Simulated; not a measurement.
# 1T-ZrSe2/h-AlN heterobilayer (77 atoms): repeated cells from small to large

Wanted: cost and convergence against size for 1T-ZrSe2/h-AlN heterobilayer (77 atoms).

Main program and level: unnamed code; Kohn-Sham DFT, PBE+D3(BJ), PAW (set soft_2, large core), plane waves.

### 1. The starting structure

The cell holds 77 atoms: 13 Zr, 26 Se, 19 Al and 19 N. Cell: a = 13.618 Å, b = 13.618 Å, c = 22.410 Å, α = 90.0°, β = 90.0°, γ = 120.0°. It derives from ZrSe2 and AlN. 13 cells of 1T-ZrSe2 (a = 3.77 Å, strained +0.19 %) and 19 cells of h-AlN (a = 3.13 Å, -0.19 %) on one hexagonal cell, twist 9.52 deg; facing planes 3.23 Å apart; 16 Å of vacuum; displaced by a Gaussian of 0.01 Å. Regions: layer 1, 39 atoms (13 Zr and 26 Se); layer 2, 38 atoms (19 Al and 19 N). Vacuum lies along c.

Structure file:

```xyz
77
Lattice="13.6181 0.0000 0.0000 -6.8091 11.7936 0.0000 0.0000 0.0000 22.4100" Properties=species:S:1:pos:R:3
Zr   -4.2019    9.0911    9.5946
Se   -2.6315   10.5858   11.1768
Se   -2.0832    8.4745    7.9916
Zr   -1.5726    6.3470    9.5767
Se    0.0091    7.8610   11.1676
Se    0.5184    5.7521    8.0183
Zr   -0.5340    9.9760    9.5852
Se    1.0616   11.4765   11.1868
Se    1.5632    9.3618    8.0019
Zr    6.8006   11.7920    9.5995
Se    1.5769    1.5012   11.1745
Se   -4.7281   11.1938    8.0028
Zr    1.0638    3.6098    9.5991
Se    2.6283    5.1359   11.1781
Se    3.1521    3.0346    8.0060
Zr    2.1074    7.2587    9.5774
Se    3.6575    8.7609   11.1624
Se    4.1925    6.6477    8.0017
Zr    3.1456   10.8817    9.5883
Se   11.5358    0.6017   11.1714
Se    5.2492   10.2857    8.0205
Zr    3.6630    0.9157    9.5899
Se    5.2401    2.4234   11.1951
Se    5.7666    0.2967    7.9880
Zr    4.7029    4.5280    9.5964
Se    6.2847    6.0533   11.1779
Se    6.7942    3.9268    8.0172
Zr    5.7591    8.1676    9.5865
Se    7.3295    9.6927   11.1830
Se    7.8576    7.5421    7.9943
Zr    7.3429    1.8031    9.5937
Se    8.8854    3.3350   11.1853
Se    9.4289    1.2178    7.9912
Zr    8.3777    5.4619    9.5971
Se   -3.6782    6.9572   11.1801
Se   10.4861    4.8355    8.0017
Zr   11.0042    2.7137    9.5794
Se   -1.0331    4.2280   11.1954
Se   -0.5262    2.1113    7.9970
Al    4.3536    9.2601   14.4240
N     5.0865    7.6371   14.4213
Al    6.5176    4.3154   14.4226
N     7.2322    2.6401   14.4022
Al    6.8558    7.4082   14.4186
N     7.5930    5.7676   14.4215
Al    7.2270   10.5065   14.4159
N     7.9441    8.8742   14.4143
Al    1.8692   11.1347   14.4002
N     2.5684    9.4832   14.4051
Al    9.0198    2.4533   14.4336
N     9.7598    0.8158   14.4143
Al    9.3797    5.5363   14.4101
N    10.0926    3.8908   14.4110
Al   -3.8778    8.6368   14.3848
N    -3.1697    7.0141   14.4103
Al   11.5178    0.5942   14.4208
N     5.4334   10.7292   14.4060
Al   -1.7393    3.7058   14.4354
N    -1.0195    2.0469   14.4081
Al   -1.3759    6.7942   14.4085
N    -0.6548    5.1463   14.4251
Al   -1.0152    9.9206   14.4063
N    -0.2985    8.2496   14.4139
Al    0.7781    1.8280   14.3973
N     1.4904    0.1707   14.4150
Al    1.1208    4.9314   14.4197
N     1.8181    3.2837   14.3975
Al    1.4857    8.0376   14.4094
N     2.2042    6.3757   14.4096
Al   -3.5287   11.7588   14.4206
N    -2.8142   10.1170   14.4016
Al    3.6378    3.0678   14.4065
N     4.3737    1.4064   14.4083
Al    4.0097    6.1664   14.3951
N     4.7118    4.5053   14.4193
Al    6.1388    1.2143   14.4338
N     0.0381   11.3497   14.4152
```

Limits known from the start: Beside vacuum, support functions can miss their usual error bounds without a warning.

### 2. Plane waves, typed cell on a dense mesh

The typed cell on a k-mesh is the yardstick: it samples like Γ on the cell repeated as often as the mesh has points along each axis. Its own convergence isn't tested.

The input, input.yaml:

```yaml
crystal:
  lattice:
    - [13.6181, 0.0, 0.0]
    - [-6.80905, 11.79362, 0.0]
    - [0.0, 0.0, 22.41]
  atoms:
    - { symbol: Zr, position: [0.07687, 0.77085, 0.42814] }
    - { symbol: Se, position: [0.25556, 0.89759, 0.49874] }
    - { symbol: Se, position: [0.20631, 0.71857, 0.35661] }
    - { symbol: Zr, position: [0.15361, 0.53817, 0.42734] }
    [... 67 atom lines left out ...]
    - { symbol: Al, position: [0.39719, 0.26012, 0.64286] }
    - { symbol: "N", position: [0.38079, 0.11925, 0.64294] }
    - { symbol: Al, position: [0.55587, 0.52286, 0.64235] }
    - { symbol: "N", position: [0.537, 0.38201, 0.64343] }
    - { symbol: Al, position: [0.50226, 0.10296, 0.64408] }
    - { symbol: "N", position: [0.48398, 0.96236, 0.64325] }
kpoints:
  mp_grid: { grid: [3, 3, 1] }
hamiltonian:
  xc: pbe
  dispersion: d3bj
  pseudopotentials: { kind: paw, core: large }
scf:
  occupations: { method: fermi_dirac, width: 0.05 }
output:
  forces: true
  populations: true
  dos:
    method: { smearing: { sigma: 0.08 } }
    de: 0.1
    projected:
      site_lists:
        Al: [Al]
        "N": ["N"]
        Se: [Se]
        Zr: [Zr]
        layer_1: [0, 1, 2, 3, 4, 5, 6, 7, 8, 9, 10, 11, 12, 13, 14, 15, 16, 17, 18, 19, 20, 21, 22, 23, 24, 25, 26, 27, 28, 29, 30, 31, 32, 33, 34, 35, 36, 37, 38]
        layer_2: [39, 40, 41, 42, 43, 44, 45, 46, 47, 48, 49, 50, 51, 52, 53, 54, 55, 56, 57, 58, 59, 60, 61, 62, 63, 64, 65, 66, 67, 68, 69, 70, 71, 72, 73, 74, 75, 76]
  eigenvalues: true
```

Started as:

```
dft run input.yaml --threads 5 --pin off --max-ram 81920MiB --backend cuda --events-out ev --progress --plain --runs-dir out
```

Numbers of over 12 decimals in the logs are rounded to 6 here.

Log:

```text
Engine: dft, x86_64-unknown-linux-gnu
Pseudopotentials: kind: paw
Pseudopotential: Zr, paw, valence charge 12, recommended cutoff 420 eV (normal), Zr.paw
Pseudopotential: Se, paw, valence charge 6, recommended cutoff 420 eV (normal), Se.paw#standard-large-core
Pseudopotential: Al, paw, valence charge 3, recommended cutoff 420 eV (normal), Al.paw
Pseudopotential: N, paw, valence charge 5, recommended cutoff 420 eV (normal), N.paw
[... 5 lines on functional and potentials left out ...]
device memory: the entry about to start is reckoned to put 42.7 GiB on a device that reports 49.7 GiB free
GPU FFT provider: cuFFT
GPU libraries: cuBLAS 13.8.2, cuFFT 12.4.0, cuSOLVER 12.3.4
Crystal: 77 atoms, lattice volume = 3599.196 Å³
Basis set: ecut = 420 eV, 70347 PW (Γ), exchange–correlation on 192×192×300 points (8 copies of the dense FFT grid, shifted against one another)
Bands: 309, of which v1, the nominal top of the filled ones, is band 232 counted from 1 (231 counted from 0)
Symmetry: 1 space group operations
Space group: P1 (ITA 1), of the structure as read, at distance tolerance 1.5e-4 Å
k-points: 5 of 9 (time reversal used)
[... 9 lines on functional and potentials left out ...]
Initial density: superposition of atomic densities (neutral atoms: chi_scale 0, normalization atom)
Initial wavefunctions: pseudopotential atomic-orbital guess
GPU buffer pool allocated for 1382400 grid points (all kernels)
GPU transforms: local potential and band sums: pruned to the plane-wave sphere, on 96×96×150
Functional: x = pbe(κ = 0.804, μ = 0.219515), c = pbe(β = 0.066725)
SCF iter   1: F=—  HF=-139115.057414 eV  |F-HF|=—  |Δ(HF+E_count)|=         —  Δρ=7.33e-2  dr2=2.74e2  ethr=3.10e-3  ⟨swp⟩=7.0  Hψ=7255  notcnv=0  defer=146
preconditioner: auto → Resta (q_TF=auto, 1.939 Å⁻¹)  ε∞=2.6  [insulator: Δε(μ)=1.084 eV  Ē_g=8.786 eV  σ=0.050 eV  W_gap=1.00  n_scr=426 (ndim 8)  ℏωp=11.1 eV  f_vac=0.521  D(μ)=0.00/eV (n_scr^D=0)  ε∞_Penn≈2.6  vacuum switching on, ρ_ref=5.6e-3 e/Å³]
SCF iter   2: F=—  HF=-139041.390282 eV  |F-HF|=—  |Δ(HF+E_count)|=    7.37e1  Δρ=3.17e-2  dr2=3.16e1  ethr=3.10e-3  ⟨swp⟩=3.8  Hψ=3764  notcnv=0  defer=294
preconditioner: auto → LDOS  [insulator: Δε(μ)=0.156 eV  Ē_g=8.021 eV  σ=0.050 eV  W_gap=0.65  n_scr=426 (ndim 8)  ℏωp=11.7 eV  f_vac=0.529  D(μ)=10.02/eV (n_scr^D=22)  ε∞_Penn≈3.1  β→1.0]
SCF iter   3: F=—  HF=-139036.491580 eV  |F-HF|=—  |Δ(HF+E_count)|=    4.90e0  Δρ=8.16e-3  dr2=8.71e0  ethr=3.10e-3  ⟨swp⟩=3.0  Hψ=2916  notcnv=0  defer=250
SCF iter   4: F=—  HF=-139037.235846 eV  |F-HF|=—  |Δ(HF+E_count)|=   7.44e-1  Δρ=8.19e-3  dr2=2.10e1  ethr=1.88e-3  ⟨swp⟩=3.8  Hψ=3016  notcnv=0  defer=294  recentre
SCF iter   5: F=—  HF=-139035.193716 eV  |F-HF|=—  |Δ(HF+E_count)|=    2.04e0  Δρ=1.56e-3  dr2=3.29e-1  ethr=1.88e-3  ⟨swp⟩=3.0  Hψ=2551  notcnv=0  defer=253
SCF iter   6: F=—  HF=-139035.159788 eV  |F-HF|=—  |Δ(HF+E_count)|=   3.39e-2  Δρ=5.59e-4  dr2=3.97e-2  ethr=7.08e-5  ⟨swp⟩=2.8  Hψ=2475  notcnv=0  defer=253
SCF iter   7: F=—  HF=-139035.156140 eV  |F-HF|=—  |Δ(HF+E_count)|=   3.65e-3  Δρ=3.01e-4  dr2=5.85e-3  ethr=8.56e-6  ⟨swp⟩=2.0  Hψ=1915  notcnv=0  defer=253
SCF iter   8: F=—  HF=-139035.158067 eV  |F-HF|=—  |Δ(HF+E_count)|=   1.93e-3  Δρ=1.00e-4  dr2=7.00e-4  ethr=1.26e-6  ⟨swp⟩=2.4  Hψ=2141  notcnv=0  defer=253
SCF iter   9: F=—  HF=-139035.157785 eV  |F-HF|=—  |Δ(HF+E_count)|=   2.83e-4  Δρ=2.45e-5  dr2=2.99e-5  ethr=1.51e-7  ⟨swp⟩=2.8  Hψ=2201  notcnv=0  defer=253
SCF iter  10: F=—  HF=-139035.158655 eV  |F-HF|=—  |Δ(HF+E_count)|=   8.71e-4  Δρ=8.29e-6  dr2=3.73e-6  ethr=6.44e-9  ⟨swp⟩=2.4  Hψ=2493  notcnv=0  defer=253
SCF iter  11: F=—  HF=-139035.158659 eV  |F-HF|=—  |Δ(HF+E_count)|=   3.70e-6  Δρ=3.54e-6  dr2=1.00e-6  ethr=8.04e-10  ⟨swp⟩=2.6  Hψ=2305  notcnv=0  defer=253
SCF iter  12: F=-139035.158662 eV  HF=-139035.158661 eV  |F-HF|=7.18e-7  |Δ(HF+E_count)|=   1.75e-6  Δρ=9.57e-7  dr2=4.62e-8  ethr=2.16e-11  ⟨swp⟩=20.4  Hψ=11904  notcnv=0
SCF 1 converged in 12 iterations: F = -139035.158662 eV  dr2 = 4.62e-8
  greatest PAW one-centre occupation: 0.995 electrons in one spin orbital (limit 2), on the Zr atom at site 9 (counted from 0), in its partial waves of l = 0
SCF converged after 12 iterations
Free energy (F): -139035.158662 eV
Harris-Foulkes:  -139035.158661 eV  (|F-HF|=7.18e-7)
Internal energy: -139035.154978 eV  (E = F + TS)
E sigma→0 (E₀):  -139035.156820 eV
Entropy (-TS):   -0.003683 eV (-0.048 meV/atom)
Fermi energy:    -0.250591 eV
--- Per-component energies (eV) ---
  E_band       = -5404.049761
  E_kinetic    = 9915.397583
  E_local      = -193445.574793  (includes V_loc(G=0)·N_el)
  E_nonlocal   = 3472.460944
  E_hartree    = 91490.559518
  E_xc         = -8971.748243
  E_vxc        = -6629.634441  (∫ρ·V_xc dr)
  E_paw        = -107017.826477  (= ΣΔE_a)
  E_vpaw       = -1697.850566  (= ΣTr[D̂ρ^β])
  E_aug_tail   = 0.002142  (compensation charges beyond the density's cutoff)
  E_ewald      = 65539.355449
  E_disp       = -17.781102  (pairwise vdW)
  E_smearing   = -0.003683  (= −TS)
  E_closure    = 0.000000  (closes the sum)
  Σ components = -139035.158662   (vs F -139035.158662, Δ=0.00e0)
--- Forces (eV/Å), atoms counted from 1 ---
  atom   1  Zr     0.07845891    -0.11670201    -0.09425934
  atom   2  Se     0.06132221     0.03303703    -0.07161104
  atom   3  Se    -0.13340077    -0.02573831     0.16173992
  atom   4  Zr     0.03076875     0.01399212     0.15029955
  atom   5  Se    -0.04046667    -0.01659028    -0.04484770
  atom   6  Se     0.06287446    -0.14830241    -0.03755168
  atom   7  Zr     0.02591389    -0.00955848     0.03405071
  atom   8  Se     0.00190781     0.02453407    -0.07580841
  atom   9  Se     0.08387667     0.10464935     0.02032971
  atom  10  Zr     0.06385856     0.04030568    -0.08660288
  atom  11  Se    -0.02526500     0.06019939     0.10024947
  atom  12  Se     0.07222513     0.00370202     0.03879366
  atom  13  Zr    -0.21123890     0.17140793    -0.00581491
  atom  14  Se    -0.07984218     0.02185181     0.00891368
[...]
atom  76  Al     0.47371725    -0.12684570    -0.23105157
  atom  77  N      0.91708856     0.24223440     0.15695525
  max |Σ_I F_I| component: 2.57e-4 eV/Å
--- Band table (eV; the first three rows and the last of 5) ---
  k-point 0: bands = ["-49.9246", "-49.9215", "-49.9193", "-49.9140", [... 293 levels ...], "4.3681", "4.3763", "4.3970", "4.4138", "4.4195", "4.4340", "4.5205", "4.5259", "4.7442", "4.8663", "4.9440", "4.9811"]
[...]
--- Löwdin populations: 77 sites ---
  site symbol       q [e]
     0     Zr     11.2098
     1     Se      6.2919
     2     Se      6.3258
[...]
76      N      6.0821
  spilling = 0.007078 (of n_electrons = 464.000000)
```

It took 10 s on 1 × NVIDIA H100 80GB HBM3 with 5 threads of AMD EPYC 7R13 (Zen 3), shared host; peak memory 3.7 GiB; 33 s of CPU time.

The column dr2 measures how far the density is from self-consistency, as an energy; F and HF (Harris–Foulkes) agree once it is small.

That memory is the host's; the program planned up to 42.7 GiB on the GPU.

The program notes that potentials were chosen by core size.

Numbers from this run:

```yaml
free_energy: -139035.1587 eV
free_energy_per_atom: -1805.6514 eV/atom
scf_cycles: 12
r_m_s_force_component: 0.2494 eV/Å
longest_force: 1.075 eV/Å
fermi_energy: -0.2506 eV
spacing_of_highest_filled_and_lowest_empty_level: 0.5615 eV
spilling_of_the_projection: 0.007078
```

The r.m.s. force component of 0.25 eV/Å sets the scale for the differences below.

### 3. Plane waves, 77 atoms

The typed cell is solved at Γ alone, the coarsest sampling of the series.

input.yaml, the sections that differ from step 2:

```yaml
kpoints:
  mp_grid: { grid: [1, 1, 1] }
output:
  forces: true
# crystal, hamiltonian, scf: as in step 2
```

Log:

```text
[...]
GPU FFT provider: cuFFT
GPU libraries: cuBLAS 13.8.2, cuFFT 12.4.0, cuSOLVER 12.3.4
Crystal: 77 atoms, lattice volume = 3599.196 Å³
Basis set: ecut = 420 eV, 70347 PW (Γ), exchange–correlation on 192×192×300 points (8 copies of the dense FFT grid, shifted against one another)
Bands: 309, of which v1, the nominal top of the filled ones, is band 232 counted from 1 (231 counted from 0)
Symmetry: 1 space group operations
[...]
k-points: 1
[...]
GPU buffer pool allocated for 1382400 grid points (all kernels)
[...]
SCF iter   1: F=—  HF=-139114.905610 eV  |F-HF|=—  |Δ(HF+E_count)|=         —  Δρ=7.34e-2  dr2=2.74e2  ethr=3.10e-3  ⟨swp⟩=7.0  Hψ=1407  notcnv=0  defer=31
[...]
SCF iter   3: F=—  HF=-139036.608979 eV  |F-HF|=—  |Δ(HF+E_count)|=    4.37e0  Δρ=1.26e-2  dr2=9.22e0  ethr=3.10e-3  ⟨swp⟩=3.0  Hψ=526  notcnv=0  defer=18
automatic band count: iteration 3 solves 271 bands in place of 309: the levels show a gap, and the empty bands left out lie too high to hold charge; the band table lists the bands solved (type scf.n_extra_bands for more)
SCF iter   4: F=—  HF=-139036.534992 eV  |F-HF|=—  |Δ(HF+E_count)|=   7.40e-2  Δρ=7.73e-3  dr2=1.57e1  ethr=1.99e-3  ⟨swp⟩=4.0  Hψ=479  notcnv=0  defer=18
SCF iter   5: F=—  HF=-139034.877557 eV  |F-HF|=—  |Δ(HF+E_count)|=    1.66e0  Δρ=1.82e-3  dr2=2.07e-1  ethr=1.99e-3  ⟨swp⟩=4.0  Hψ=429  notcnv=0  defer=18
[...]
SCF iter  12: F=—  HF=-139034.862162 eV  |F-HF|=—  |Δ(HF+E_count)|=   7.96e-7  Δρ=3.00e-6  dr2=4.97e-7  ethr=1.24e-9  ⟨swp⟩=3.0  Hψ=519  notcnv=0  defer=18
SCF iter  13: F=-139034.862162 eV  HF=-139034.862162 eV  |F-HF|=3.11e-8  |Δ(HF+E_count)|=   2.55e-7  Δρ=1.11e-6  dr2=5.22e-8  ethr=2.16e-11  ⟨swp⟩=5.0  Hψ=982  notcnv=0
SCF 1 converged in 13 iterations: F = -139034.862162 eV  dr2 = 5.22e-8
[...]
SCF converged after 13 iterations
Free energy (F): -139034.862162 eV
[...]
Internal energy: -139034.861820 eV  (E = F + TS)
E sigma→0 (E₀):  -139034.861991 eV
Entropy (-TS):   -0.000343 eV (-0.004 meV/atom)
Fermi energy:    -0.041207 eV
[...]
Σ components = -139034.862162   (vs F -139034.862162, Δ=0.00e0)
--- Forces (eV/Å), atoms counted from 1 ---
  atom   1  Zr     0.07118042    -0.10189048    -0.10834334
  atom   2  Se     0.06567280     0.03310597    -0.01102702
  atom   3  Se    -0.12677870    -0.02646663     0.11514536
  atom   4  Zr     0.03266270     0.01007303     0.13037239
[...]
atom  77  N      0.91907554     0.24939793     0.15400328
  max |Σ_I F_I| component: 7.79e-4 eV/Å
```

It took 4 s on 1 × NVIDIA H100 80GB HBM3 with 5 threads; peak memory 1.7 GiB; 5.9 s of CPU time.

That memory is the host's; the program planned up to 5.8 GiB on the GPU.

The energy lies 3.85 meV/atom above the dense-mesh reference.

### 4. Support functions, 77 atoms

The typed cell is solved at Γ alone, now in support functions.

This step: Kohn-Sham DFT, PBE+D3(BJ), PAW (set soft_2, large core), localised support functions (medium).

input.yaml: that of step 3 with these lines changed.

```diff
@@ -15,2 +15,5 @@
   occupations: { method: fermi_dirac, width: 0.05 }
+  eigensolver: { kind: { support_functions: { accuracy: medium } } }
+  mixing: { beta: 0.2 }
+  max_iter: 150
 output:
```

Wall time 9.9 s (1 × NVIDIA H100 80GB HBM3 with 5 threads); peak memory 1.7 GiB.

That memory is the host's; the program planned up to 5.2 GiB on the GPU.

The program notes that the band table was not solved further than the SCF left it and it switched symmetry off.

It converged in 20 SCF cycles; the log is left out.

The energy lies 2.08 meV/atom above the dense-mesh reference, and 1.8 meV/atom below plane waves of the same size, an offset between the two bases that leaves the sampling error alike.

### 5. Plane waves, 308 atoms

The cell is repeated and solved at Γ in plane waves, whose cost grows towards the cube of the size.

This step: Kohn-Sham DFT, PBE+D3(BJ), PAW (set soft_2, large core), plane waves.

input.yaml, the sections that differ from step 4:

```yaml
crystal:
  lattice:
    - [13.6181, 0.0, 0.0]
    - [-6.80905, 11.79362, 0.0]
    - [0.0, 0.0, 22.41]
  atoms:
    [... the 77 atom lines of step 2 ...]
  supercell: [2, 2, 1]
scf:
  occupations: { method: fermi_dirac, width: 0.05 }
# kpoints, hamiltonian, output: as in step 4
```

Log:

```text
[...]
GPU FFT provider: cuFFT
GPU libraries: cuBLAS 13.8.2, cuFFT 12.4.0, cuSOLVER 12.3.4
Crystal: 308 atoms, lattice volume = 14396.784 Å³
Basis set: ecut = 420 eV, 281445 PW (Γ), exchange–correlation on 384×384×300 points (8 copies of the dense FFT grid, shifted against one another)
Bands: 1236, of which v1, the nominal top of the filled ones, is band 928 counted from 1 (927 counted from 0)
Symmetry: 4 space group operations
[...]
k-points: 1
[...]
GPU buffer pool allocated for 5529600 grid points (all kernels)
[...]
SCF iter   1: F=—  HF=-556460.247009 eV  |F-HF|=—  |Δ(HF+E_count)|=         —  Δρ=7.33e-2  dr2=1.09e3  ethr=3.10e-3  ⟨swp⟩=7.0  Hψ=5687  notcnv=0  defer=116
[...]
SCF iter   7: F=—  HF=-556140.555730 eV  |F-HF|=—  |Δ(HF+E_count)|=   1.14e-2  Δρ=3.69e-4  dr2=5.71e-2  ethr=1.18e-5  ⟨swp⟩=2.0  Hψ=1479  notcnv=0  defer=217
[...]
SCF iter  14: F=—  HF=-556140.560257 eV  |F-HF|=—  |Δ(HF+E_count)|=   2.83e-6  Δρ=5.85e-7  dr2=1.36e-7  ethr=3.64e-11  ⟨swp⟩=2.0  Hψ=1629  notcnv=0  defer=217
SCF iter  15: F=-556140.560258 eV  HF=-556140.560257 eV  |F-HF|=1.87e-7  |Δ(HF+E_count)|=   4.63e-7  Δρ=2.49e-7  dr2=2.35e-8  ethr=5.39e-12  ⟨swp⟩=4.0  Hψ=3224  notcnv=0
SCF 1 converged in 15 iterations: F = -556140.560258 eV  dr2 = 2.35e-8
[...]
SCF converged after 15 iterations
Free energy (F): -556140.560258 eV
[...]
Internal energy: -556140.532460 eV  (E = F + TS)
E sigma→0 (E₀):  -556140.546359 eV
Entropy (-TS):   -0.027797 eV (-0.090 meV/atom)
Fermi energy:    -0.267762 eV
[...]
Σ components = -556140.560258   (vs F -556140.560258, Δ=0.00e0)
--- Forces (eV/Å), atoms counted from 1 ---
  atom   1  Zr     0.07743038    -0.11612800    -0.09460137
  atom   2  Se     0.06199985     0.03288599    -0.07088833
  atom   3  Se    -0.13296004    -0.02570875     0.16256357
  atom   4  Zr     0.03076966     0.01338667     0.14970152
  atom   5  Se    -0.04074254    -0.01652811    -0.04461745
  atom   6  Se     0.06278033    -0.14821169    -0.03718811
  [... forces on the other 302 atoms ...]
  max |Σ_I F_I| component: 1.29e-4 eV/Å
```

Wall time 16 s (1 × NVIDIA H100 80GB HBM3 with 5 threads); peak memory 3.2 GiB; 23 s of CPU time.

That memory is the host's; the program planned up to 41.9 GiB on the GPU.

The program repeats the typed cell 2×2×1 times, 308 atoms in all; totals in the log are those of the whole repeated cell, and force differences are taken after averaging over the copies of each atom.

The energy lies 0.241 meV/atom above the dense-mesh reference.

### 6. Support functions, 308 atoms

The repeated cell is solved at Γ in support functions.

This step: Kohn-Sham DFT, PBE+D3(BJ), PAW (set soft_2, large core), localised support functions (medium).

input.yaml: that of step 5 with these lines changed.

```diff
@@ -16,2 +16,5 @@
   occupations: { method: fermi_dirac, width: 0.05 }
+  eigensolver: { kind: { support_functions: { accuracy: medium } } }
+  mixing: { beta: 0.2 }
+  max_iter: 150
 output:
```

Elapsed: 22 s, on 1 × NVIDIA H100 80GB HBM3 with 5 threads; peak memory 3.4 GiB.

That memory is the host's; the program planned up to 15.7 GiB on the GPU.

The program repeats the typed cell 2×2×1 times, 308 atoms in all; totals in the log are those of the whole repeated cell, and force differences are taken after averaging over the copies of each atom.

It converged in 19 SCF cycles; the log is left out.

The energy lies 1.53 meV/atom below the dense-mesh reference, and 1.8 meV/atom below plane waves of the same size, an offset between the two bases that leaves the sampling error alike.

(Part 1 of 2 ends here.)

[Logs are printed without paths, hosts, clocks, repeated set-up lines and the standing remarks that a program may print on its own settings, such as how far it seeks lower states.]

[Hosts, paths, dates, database ids (printed as entryN), source tags and the programs' standing remarks are cut or masked in the printed files.]
